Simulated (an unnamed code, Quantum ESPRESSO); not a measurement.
## BeAgF3 (Pm-3m): Raman and infrared activity

Wanted: vibrational spectra of BeAgF3 (Pm-3m) from linear and non-linear response.

Main program and level: Quantum ESPRESSO 8.0 development, patched; DFT LDA, scalar-relativistic, plane waves, PseudoDojo norm-conserving pseudopotentials.

This is a report of a sequence of runs, with most program output left out.

The structure was built from a prototype and need not be the compound's stable phase.

**1. Set-up**

It takes space group Pm-3m (No. 221, cubic). Conventional cell: a = 3.453 Å, b = 3.453 Å, c = 3.453 Å, α = 90.00°, β = 90.00°, γ = 90.00°. Nearest to Ag lie 12 F at 2.44 Å. Be has 6 F at 1.73 Å nearest. Nearest to F lie 2 Be at 1.73 Å and 4 Ag at 2.44 Å. Farther neighbours and most contacts between anions are not listed.

**2. A probe with smearing**

A cheap run with smearing and empty bands tells whether the crystal has a gap, which decides between fixed occupations and smearing later on.

The input, probe.in:

```
&control
   calculation = 'scf'
   prefix = 'x'
   outdir = './tmp'
   pseudo_dir = './pseudo'
   tprnfor = .true.
   tstress = .true.
   verbosity = 'high'
/
&system
   ibrav = 1
   celldm(1) = 6.52560225
   nat = 5
   ntyp = 3
   ecutwfc = 88.0
   occupations = 'smearing'
   smearing = 'gaussian'
   degauss = 0.01
/
&electrons
   conv_thr = 1.0d-07
   mixing_beta = 0.7
   electron_maxstep = 100
/
ATOMIC_SPECIES
 Ag    107.8682  Ag.upf
 Be      9.0122  Be.upf
 F      18.9984  F.upf
ATOMIC_POSITIONS crystal
 Ag     0.000000000   0.000000000   0.000000000
 Be     0.500000000   0.500000000   0.500000000
 F      0.500000000   0.500000000   0.000000000
 F      0.500000000   0.000000000   0.500000000
 F      0.000000000   0.500000000   0.500000000
K_POINTS automatic
 6 6 6 0 0 0
```

On the command line:

```console
> OMP_NUM_THREADS=1 mpirun -n 4 pw.x -nk 4 -in probe.in > probe.out
```

Read from the output:

| Property | Result |
| --- | --- |
| volume per atom | 8.236 Å³ |
| pressure | 17.23 GPa |
| gap on the k-mesh | 2.176 eV |

A gap of 2.2 eV opens on this mesh, so the crystal is taken as an insulator; the start stands at 17 GPa.

**3. Relaxation**

The relaxation runs at a cutoff a fifth above that of the response, since stress converges more slowly with the basis than frequencies do. Forces and stress are brought to rest with tight thresholds.

The input, relax.in:

```
&control
   calculation = 'vc-relax'
   prefix = 'x'
   outdir = './tmp'
   pseudo_dir = './pseudo'
   tprnfor = .true.
   tstress = .true.
   forc_conv_thr = 2.0d-05
   etot_conv_thr = 1.0d-07
   nstep = 40
/
&system
   ibrav = 1
   celldm(1) = 6.52560225
   nat = 5
   ntyp = 3
   ecutwfc = 106
   occupations = 'fixed'
   nbnd = 24
/
&electrons
   conv_thr = 1.0d-11
   mixing_beta = 0.7
   electron_maxstep = 100
/
&ions
/
&cell
   press_conv_thr = 0.2
/
ATOMIC_SPECIES
 Ag    107.8682  Ag.upf
 Be      9.0122  Be.upf
 F      18.9984  F.upf
ATOMIC_POSITIONS crystal
 Ag     0.000000000   0.000000000   0.000000000
 Be     0.500000000   0.500000000   0.500000000
 F      0.500000000   0.500000000   0.000000000
 F      0.500000000   0.000000000   0.500000000
 F      0.000000000   0.500000000   0.500000000
K_POINTS automatic
 8 8 8 0 0 0
```

On the command line:

```console
> OMP_NUM_THREADS=1 mpirun -n 4 pw.x -nk 4 -in relax.in > relax.out
```

The steps of the relaxation:

```tsv
step	energy less that of the first step (eV)	largest force (eV/Å)	pressure (GPa)	volume (Å³)
1	0.0000	0.0000	17.26	41.18
2	-0.2002	0.0000	1.17	44.91
3	-0.2015	0.0000	0.18	45.21
4	-0.2015	0.0000	0.00	45.26
5	-0.2015	0.0000	0.00	45.26
6	-0.2019	0.0000	0.01	45.26
```

```tsv
conventional cell, symmetrised	before	after	change
a (Å)	3.453	3.564	+3.2 %
b (Å)	3.453	3.564	+3.2 %
c (Å)	3.453	3.564	+3.2 %
volume (Å³/atom)	8.24	9.05	+9.9 %
```

Final coordinates:

```xyz
5
Lattice="3.5638 0.0000 0.0000 0.0000 3.5638 0.0000 0.0000 0.0000 3.5638" Properties=species:S:1:pos:R:3 pbc="T T T"
Ag    0.0000    0.0000    0.0000
Be    1.7819    1.7819    1.7819
F     1.7819    1.7819    0.0000
F     1.7819    0.0000    1.7819
F     0.0000    1.7819    1.7819
```

The last row of the table of steps is pw.x's closing run on a basis chosen anew for the final cell, so its energy can jump.

Numbers from this step:

* volume per atom: 9.052 Å³
* pressure: 0.01300 GPa
* gap on the k-mesh: 1.980 eV

The volume changes by +9.9 % from the cell with which this run began.

**4. Ground state**

The response is built on this ground state, so it is converged far tighter than an energy would need. With a gap, occupations are fixed, which also allows the response to an electric field.

The input, scf.in:

```
&control
   calculation = 'scf'
   prefix = 'x'
   outdir = './tmp'
   pseudo_dir = './pseudo'
   tprnfor = .true.
   tstress = .true.
/
&system
   ibrav = 1
   celldm(1) = 6.73451309
   nat = 5
   ntyp = 3
   ecutwfc = 88.0
   occupations = 'fixed'
   nbnd = 24
/
&electrons
   conv_thr = 1.0d-12
   mixing_beta = 0.7
   electron_maxstep = 100
/
ATOMIC_SPECIES
 Ag    107.8682  Ag.upf
 Be      9.0122  Be.upf
 F      18.9984  F.upf
ATOMIC_POSITIONS crystal
 Ag     0.000000000   0.000000000   0.000000000
 Be     0.500000000   0.500000000   0.500000000
 F      0.500000000   0.500000000   0.000000000
 F      0.500000000   0.000000000   0.500000000
 F      0.000000000   0.500000000   0.500000000
K_POINTS automatic
 8 8 8 0 0 0
```

On the command line:

```console
> OMP_NUM_THREADS=1 mpirun -n 4 pw.x -nk 4 -in scf.in > scf.out
```

This step gave:

```yaml
pressure: 0.01100 GPa
```

The cell stands at 0.011 GPa, close enough for phonons.

**5. Zone-centre response**

At q = 0 one unit cell holds all displacements; symmetry groups them into irreducible representations that are solved one by one. The response to a field gives ε∞ and the Born charges, which polar modes need. Third-order response adds the Raman tensors.

The input, ph.in:

```
phonons
&inputph
   prefix = 'x'
   outdir = './tmp'
   fildyn = 'g.dyn'
   tr2_ph = 1.0d-18
   epsil = .true.
   lraman = .true.
   elop = .true.
/
0.000000000000 0.000000000000 0.000000000000
```

On the command line:

```console
> OMP_NUM_THREADS=1 mpirun -n 4 ph.x -nk 4 -in ph.in > ph.out
```

Numbers from this step:

```yaml
miss_of_the_charge_sum_rule: 2.00e-5 e
largest_acoustic_frequency_at_the_zone_centre_before_the_sum_rule: 0.79 cm⁻¹
highest_optical_zone_centre_mode_no_lo_to_term: 423.6 cm⁻¹
lowest_optical_zone_centre_mode: -222.4 cm⁻¹
mean_high_frequency_dielectric_constant: 3.169
largest_born_charge_in_size_third_of_the_trace: 2.330 e
```

Born charge (rows field, columns displacement), before the sum rule (e), principal values of the symmetric part by kind of site:

```tsv
atom	atoms with these values	low	middle	high	mean
Ag1	1	1.55	1.55	1.55	1.55
Be2	1	2.33	2.33	2.33	2.33
F3	3	-1.56	-1.16	-1.16	-1.29
```

In full for Ag1:

```
1.55 0.00 0.00
0.00 1.55 0.00
0.00 0.00 1.55
```

High-frequency dielectric tensor:

```
3.17 0.00 0.00
0.00 3.17 0.00
0.00 0.00 3.17
```

The acoustic modes at Γ come out as far as 0.8 cm⁻¹ from zero, where they should vanish, a small numerical error; the Born charges miss their sum rule by 2.0e-5 e, which is good. The lowest optical mode is imaginary, 222i cm⁻¹, an instability at this level and on this k mesh.

**6. Modes with the sum rule**

A rigid shift of the crystal must cost nothing, but grids and finite bases break this; the acoustic sum rule is imposed before the matrix is diagonalised again. With Born charges the intensities follow; a static dielectric tensor has no meaning with imaginary modes.

The input, dynmat.in:

```
&input
   fildyn = 'g.dyn'
   asr = 'simple'
   fileig = 'dynmat.eig'
   lperm = .true.
/
```

On the command line:

```console
> dynmat.x -in dynmat.in > dynmat.out
```

Unit eigenvectors of the mass-weighted matrix after the sum rule; no LO-TO term. Modes at Γ, with each element's share of the kinetic energy (negative means imaginary):

```tsv
mode	frequency (cm⁻¹)	Ag %	Be %	F %
1	-222.4	1	66	33
2	-222.4	1	66	33
3	-222.4	1	66	33
4	0.0	62	5	33
5	0.0	62	5	33
6	0.0	62	5	33
7	182.3	37	21	42
8	182.3	37	21	42
9	182.3	37	21	42
10	253.8	0	0	100
11	253.8	0	0	100
12	253.8	0	0	100
13	423.6	0	8	92
14	423.6	0	8	92
15	423.6	0	8	92
```

Displacements in mode 2 (-222.4 cm⁻¹), the largest set to 1:
```
Ag1  0.00  0.00  0.04
Be2 -0.07  0.04  1.00
F3   0.01  0.00 -0.46
F4   0.01 -0.02 -0.11
F5   0.03  0.00 -0.11
```

Displacements in mode 13 (423.6 cm⁻¹), the largest set to 1:
```
Ag1  0.00  0.00  0.03
Be2  0.00  0.00  0.62
F3   0.00  0.00  1.00
F4   0.00  0.00 -0.74
F5   0.00  0.00 -0.74
```

Degenerate modes summed, no LO-TO term; imaginary modes left out. Infrared lines, with heights relative to the strongest:

```tsv
position (cm⁻¹)	lines merged	IR intensity, relative
182	3	8.0
254	3	0.0
424	3	100
```

The rule moves no optical mode by more than 0.1 cm⁻¹.

**7. Sum rules set otherwise: a sum rule for molecules or wires on a crystal**

This rule also removes rotations, which suits wires and not a crystal; it is tried to see the harm.

The input, dynmat.in:

```
&input
   fildyn = 'g.dyn'
   asr = 'one-dim'
   fileig = 'dynmat.eig'
   lperm = .true.
/
```

On the command line:

```console
> dynmat.x -in dynmat.in > dynmat.out
```

The run ended normally, but on settings that are not sound.

The fault: a sum rule for molecules or wires on a crystal; 1 optical mode is projected out to zero frequency, as if it were a rotation.

For a crystal the rule has to be 'simple' or 'crystal'.

Zone-centre frequencies as printed; negative means imaginary. Modes:

```tsv
mode	frequency (cm⁻¹)
1	-222.4
2	-222.4
3	-219.8
4	0
5	0
6	0
7	0
8	182.3
9	182.3
10	222.6
11	253.8
12	253.8
13	392.6
14	423.6
15	423.6
```

**8. Modes along a direction of q (1 0 0)**

A longitudinal polar mode sets up a macroscopic field that stiffens it; the term hangs on the direction from which q goes to zero.

The input, dynmat.in:

```
&input
   fildyn = 'g.dyn'
   asr = 'simple'
   fileig = 'dynmat.eig'
   q(1) = 1.0
   q(2) = 0.0
   q(3) = 0.0
/
```

On the command line:

```console
> dynmat.x -in dynmat.in > dynmat.out
```

Read from the output:

```yaml
highest_mode_moved_by_the_lo_to_term: 547.2 cm⁻¹
```

Zone-centre frequencies as printed; negative means imaginary. Modes:

```tsv
mode	frequency (cm⁻¹)
1	-222.4
2	-222.4
3	0
4	0
5	0
6	180.2
7	182.3
8	182.3
9	253.8
10	253.8
11	253.8
12	371.6
13	423.6
14	423.6
15	547.2
```

The field moves 3 modes; the highest of them now lies at 547 cm⁻¹, where the highest that moved away lay at 424.

**9. A second program**

A second program on the same cell, potentials, cutoff and meshes tests the implementation of the phonon response, not its convergence. Its field response is summed in its own way. Its k mesh is centred on Γ.

This step: DFT LDA, scalar-relativistic, plane waves, PseudoDojo norm-conserving pseudopotentials (unnamed code).

The input, input.yaml:

```yaml
crystal:
  lattice:
    - [3.5637508534, 0.0, 0.0]
    - [0.0, 3.5637508534, 0.0]
    - [0.0, 0.0, 3.5637508534]
  atoms:
    - { symbol: Ag, position: [0.0, 0.0, 0.0] }
    - { symbol: Be, position: [0.5, 0.5, 0.5] }
    - { symbol: F, position: [0.5, 0.5, 0.0] }
    - { symbol: F, position: [0.5, 0.0, 0.5] }
    - { symbol: F, position: [0.0, 0.5, 0.5] }
kpoints:
  mp_grid: { grid: [8, 8, 8] }
hamiltonian:
  xc: lda
  pseudopotentials: { kind: nc, accuracy: standard }
scf:
  occupations: { method: fixed }
output:
  eigenvalues: true
basis:
  ecutwfc: 1197.301
phonons:
  method: dfpt
  dielectric: true
  rigid_motions: translations
  raman: true
```

On the command line:

```console
> dft run input.yaml --threads 4 --pin off --max-ram 16384MiB --backend cpu --events-out ev --progress --plain --runs-dir out
```

Elapsed: 5.4 min, on 4 threads; peak memory 3.2 GiB.

Numbers from this step:

```
sum-rule residual before enforcement : 1.15e-4 eV/Å²
miss of the charge sum rule          : 1.19e-4 e
lowest optical zone-centre mode      : -222.3 cm⁻¹
```

Transverse modes; imaginary modes left out. Infrared lines, with heights relative to the strongest:

```tsv
position (cm⁻¹)	label	IR intensity ((D/Å)²/amu), degenerate modes summed, relative
182	T1u	8.0
254	T2u	0.0
424	T1u	100
```

**10. Side by side: QE PseudoDojo and the unnamed code, PseudoDojo**

Worked out from the results:

```yaml
root_mean_square_difference: 0.05 cm⁻¹
largest_difference: 0.07 cm⁻¹
```

The two runs side by side. Further quantities:

```tsv
quantity	QE PseudoDojo	unnamed code, PseudoDojo
mean ε∞	3.169	3.169
largest Born charge in size (e; the first before, the second after the charge sum rule)	2.33	2.33
summed IR intensity ((D/Å)²/amu)	61.91	61.9
```

At the zone centre the largest difference (acoustic modes at Γ apart) is 0.02 % of the highest mode.

**11. Results**

```yaml
space_group_after_relaxation: Pm-3m
volume_per_atom: 9.05 Å³
gap_on_the_k_mesh: 1.98 eV
highest_optical_zone_centre_mode_no_lo_to_term: 423.6 cm⁻¹
lowest_optical_zone_centre_mode: -222.4 cm⁻¹
highest_mode_moved_by_the_lo_to_term: 547.2 cm⁻¹
mean_high_frequency_dielectric_constant: 3.17
largest_born_charge_in_size_third_of_the_trace: 2.33 e
imaginary_optical_modes_at_the_zone_centre_no_q_mesh_in_this_session: yes
largest_difference_from_dft_pseudodojo: 0.07 cm⁻¹
```

In words: No mode is Raman active in this structure; the strongest infrared line lies at 424 cm⁻¹. At the LDA level the optical modes of BeAgF3 (Pm-3m) at the zone centre (no LO-TO term) run from 222i to 424 cm⁻¹, so the structure is a saddle point, with 3 modes beyond 10i cm⁻¹ there. Along the directions run, the highest mode that the macroscopic field moves lies at 547 cm⁻¹. Of the 12 optical modes, 9 are infrared active alone and 3 are silent. QE PseudoDojo and the unnamed code, PseudoDojo agree to 0.07 cm⁻¹ (0.02 % of the highest mode compared) on all solved modes but the acoustic ones at Γ, without the LO-TO term. These are harmonic frequencies at zero temperature: anharmonic shifts and linewidths and thermal expansion are left out. The build is a development version in which the Raman tensors of release 7.5 are mended; dynmat.x leaves out the electro-optic term of LO lines. The structure is a hypothetical one, built on a prototype.

[Host names and launcher messages were left out of these logs when they were recorded.]

[Logs are printed without paths, hosts, clocks, repeated set-up lines and the standing remarks that a program may print on its own settings, such as how far it seeks lower states.]

[Hosts, paths, dates, database ids (printed as entryN), source tags and the programs' standing remarks are cut or masked in the printed files.]
